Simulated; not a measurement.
# 1T-PbClBr bilayer (AA) in a perpendicular field, part 2 of 2

Aim: how the 1T-PbClBr bilayer (AA) screens a field along its normal, and what the field does to its bands. A positive field points along +c.

Plane-wave DFT, PBE-D3(BJ), built-in PAW (the session's first sound run).

So far, gap on the k-mesh (eV): step 2 (relaxation, PBE D3(BJ)) 2.78; step 6 (single point, field 0.15 V/Å, PBE D3(BJ)) 2.62; step 7 (single point, field 0.25 V/Å, PBE D3(BJ)) 2.47; step 8 (single point, field -0.25 V/Å, PBE D3(BJ)) 2.54; step 10 (with spin-orbit coupling, k-mesh 12×12×1, PBE spin-orbit) 2.21.

## Step 12: With spin-orbit coupling, k-mesh 12×12×1, field 0.2 V/Å

This step: plane-wave DFT, PBE, fully relativistic PAW with spin-orbit coupling.

The same in a field along the normal.

Contents of input.yaml:

```yaml
crystal:
  lattice:
    - [4.3757140905, 0.0, 0.0]
    - [-2.1878570452, 3.789479562, 0.0]
    - [0.0, 0.0, 27.2156388092]
  atoms:
    - { symbol: Br, position: [0.6666666667, 0.3333333333, 0.3306922194] }
    - { symbol: Pb, position: [0.0, 0.0, 0.3939177387] }
    - { symbol: Cl, position: [0.3333333333, 0.6666666667, 0.4478133212] }
    - { symbol: Br, position: [0.6666666667, 0.3333333333, 0.5519945107] }
    - { symbol: Pb, position: [0.0, 0.0, 0.6149503287] }
    - { symbol: Cl, position: [0.3333333333, 0.6666666667, 0.6693077806] }
kpoints:
  mp_grid: { grid: [12, 12, 1] }
  band_path: { path: [[0, 0, 0], [0.12, 0, 0]], npoints: 24 }
hamiltonian:
  xc: pbe
  pseudopotentials: { kind: paw_fr }
magnetization:
  noncollinear: true
  spin_orbit: true
scf:
  occupations: { method: fermi_dirac, width: 0.05 }
  convergence: { dr2_threshold: 1.0e-09 }
efield:
  axis: 3
  dipole_correction: true
  ramp_position: 0.953
  ramp_width: 0.0874
  amplitude: 0.2
output:
  write_potential: true
  write_density: true
  volumetric_format: npy
```

Command:

```sh
> dft run input.yaml --threads 4 --pin off --max-ram 6144MiB --backend cpu --events-out ev --progress --plain --runs-dir out
```

Elapsed: 55 s, on 4 threads of AMD EPYC 9R14 (Zen 4), shared host; peak memory 3 GiB.

Numbers from this step:

| Quantity | Value |
| --- | --- |
| gap on the k-mesh | 1.954 eV |
| dipole along the normal | 0.1409 e·Å |
| gap along the path | 2.180 eV |
| smallest direct gap along the path | 2.273 eV |
| gap, the smaller of path and mesh | 1.954 eV |

The dipole is 0.141 e·Å, and the gap 1.954 eV.

## Step 13: Spin splitting near the zone centre, field 0.2 V/Å

This step: plane-wave DFT, PBE, fully relativistic PAW with spin-orbit coupling; spin splitting near the zone centre.

Numbers from this step:

```
largest split over 2k that stays linear in k : 0.3679 eV Å
```

## Step 14: A changed input

This step: plane-wave DFT, PBE-D3(BJ), built-in PAW.

A run with a changed input: it repeats the earlier run at 0.03 V/Å with scf.occupations.width from 0.05 removed, scf.occupations.method from fermi_dirac to tetrahedron_uncorrected and scf.mixing.preconditioner to none.

input.yaml, the sections that differ from step 12:

```yaml
kpoints:
  mp_grid: { grid: [18, 18, 1] }
  band_path:
    path: [[0, 0, 0], [0.5, 0, 0], [0.33333333, 0.33333333, 0], [0, 0, 0]]
    npoints: 16
hamiltonian:
  xc: pbe
  dispersion: d3bj
scf:
  occupations: { method: tetrahedron_uncorrected }
  convergence: { dr2_threshold: 1.0e-10 }
  mixing: { preconditioner: none }
efield:
  axis: 3
  dipole_correction: true
  ramp_position: 0.97
  ramp_width: 0.06
  amplitude: 0.03
# crystal, output: as in step 12
# magnetization: removed
```

Wall time 15 s (4 threads); peak memory 1.1 GiB; 59 s of CPU time.

This step gave:

- gap on the k-mesh: 2.758 eV
- dipole along the normal: 0.01279 e·Å
- gap along the path: 2.758 eV
- smallest direct gap along the path: 3.005 eV
- gap, the smaller of path and mesh: 2.758 eV

Electronic bands along the path, in eV, zero at the Fermi level:

```tsv
point	band 25	band 26	band 27	band 28	band 29	band 30	band 31	band 32
Γ	-0.91	-0.91	-0.72	-0.25	2.76	2.95	4.42	4.42
halfway	-0.93	-0.91	-0.38	-0.15	3.47	3.71	4.44	4.65
M	-1.08	-0.98	-0.47	-0.36	3.64	3.77	5.06	5.16
halfway	-1.05	-0.94	-0.29	-0.18	4.07	4.18	4.90	5.04
K	-1.00	-0.91	-0.25	0.00	4.50	4.66	4.82	4.89
halfway	-1.02	-0.86	-0.26	-0.16	3.89	4.04	4.18	4.44
Γ	-0.91	-0.91	-0.72	-0.25	2.76	2.95	4.42	4.42
```

```tsv
quantity	this run	earlier run	difference
dipole along the normal (e·Å)	0.01279	0.01279	1.2e-6
gap along the path (eV)	2.758	2.758	-4.0e-6
smallest direct gap along the path (eV)	3.005	3.005	-4.0e-6
gap on the k-mesh (eV)	2.758	2.758	-3.7e-6
```

Nothing in the table moves by 0.01 in its unit (for the dipole 0.5 % and 5e-5 e·Å). The run took 13 SCF cycles against 12.

The path shows an indirect gap of 2.76 eV (valence top at K, conduction bottom at Γ). The least direct gap is 3.01 eV.

## Step 15: A changed input: kpoints.mp_grid.shift = [0.5, 0.5, 0.0]

Another changed input: it repeats the earlier run at 0.03 V/Å with kpoints.mp_grid.shift to [0.5, 0.5, 0.0].

input.yaml, as its differences from that of step 14:

```diff
@@ -13,3 +13,3 @@
 kpoints:
-  mp_grid: { grid: [18, 18, 1] }
+  mp_grid: { grid: [18, 18, 1], shift: [0.5, 0.5, 0.0] }
   band_path:
@@ -21,5 +21,4 @@
 scf:
-  occupations: { method: tetrahedron_uncorrected }
+  occupations: { method: fermi_dirac, width: 0.05 }
   convergence: { dr2_threshold: 1.0e-10 }
-  mixing: { preconditioner: none }
 efield:
```

The job ended after 32 s (4 threads; peak memory 1.8 GiB; 2.1 min of CPU time).

Numbers from this step:

| Property | Result |
| --- | --- |
| gap on the k-mesh | 2.786 eV |

Deep bands are left out, so band numbers here count from the lowest band kept and differ from the log's. The electronic bands at the labelled points (eV, zero at the Fermi level of the run, which the smearing sets inside the gap; v1 is the highest filled band, c1 the lowest empty one):

```tsv
point	v4	v3	v2	v1	c1	c2	c3	c4
Γ	-2.34	-2.34	-2.16	-1.69	1.32	1.51	2.99	2.99
halfway	-2.37	-2.35	-1.82	-1.59	2.03	2.27	3.00	3.21
M	-2.52	-2.42	-1.91	-1.80	2.20	2.34	3.62	3.72
halfway	-2.49	-2.38	-1.73	-1.62	2.64	2.74	3.46	3.60
K	-2.44	-2.35	-1.69	-1.44	3.06	3.22	3.38	3.45
halfway	-2.45	-2.30	-1.70	-1.59	2.45	2.60	2.74	3.00
Γ	-2.34	-2.34	-2.16	-1.69	1.32	1.51	2.99	2.99
```

```tsv
quantity	this run	earlier run	difference
dipole along the normal (e·Å)	0.01279	0.01279	-3.8e-9
gap along the path (eV)	2.758	2.758	-1.0e-6
smallest direct gap along the path (eV)	3.005	3.005	-1.0e-6
gap on the k-mesh (eV)	2.786	2.758	0.028
```

What moves beyond 0.01 in its unit (for the dipole 0.5 % and 5e-5 e·Å): gap on the k-mesh (+0.0276 eV).

## Step 16: Summary of results

- gap without field: 2.78 eV
- ionisation energy, upper face: 7.11 eV
- electron affinity, upper face: 4.33 eV
- step between the vacuum levels: 0.121 eV
- equivalent conductor thickness, atoms held: 8.69 Å
- largest split over 2k that stays linear in k at 0 V/Å: 0.733 eV Å
- largest split over 2k that stays linear in k at 0.2 V/Å: 0.368 eV Å

The induced dipole equals that of a perfect conductor 8.69 Å thick, while the outer atoms lie 9.22 Å apart; an out-of-plane ε follows only once a thickness t is chosen, by 1 − 1/ε = 8.69 Å / t. The two faces differ: the vacuum level above lies 0.12 eV higher than the one below. The gap goes from 2.78 eV to 2.54 eV at -0.25 V/Å. In a field the lowest empty level of a wide-gap layer can be a state in the vacuum, whose place depends on the cell. With the field reversed the gap is 2.47 eV at 0.25 V/Å. Semilocal functionals give gaps that are too small, and excitons are not included. The field series itself is without spin-orbit coupling.

[Logs are printed without paths, hosts, clocks, repeated set-up lines and the standing remarks that a program may print on its own settings, such as how far it seeks lower states.]

[Hosts, paths, dates, database ids (printed as entryN), source tags and the programs' standing remarks are cut or masked in the printed files.]

[Maps of the electrostatic potential energy from the program leave out the sawtooth potential of an applied field or a dipole correction, so their vacuum need not be flat; planar profiles and work functions include it.]
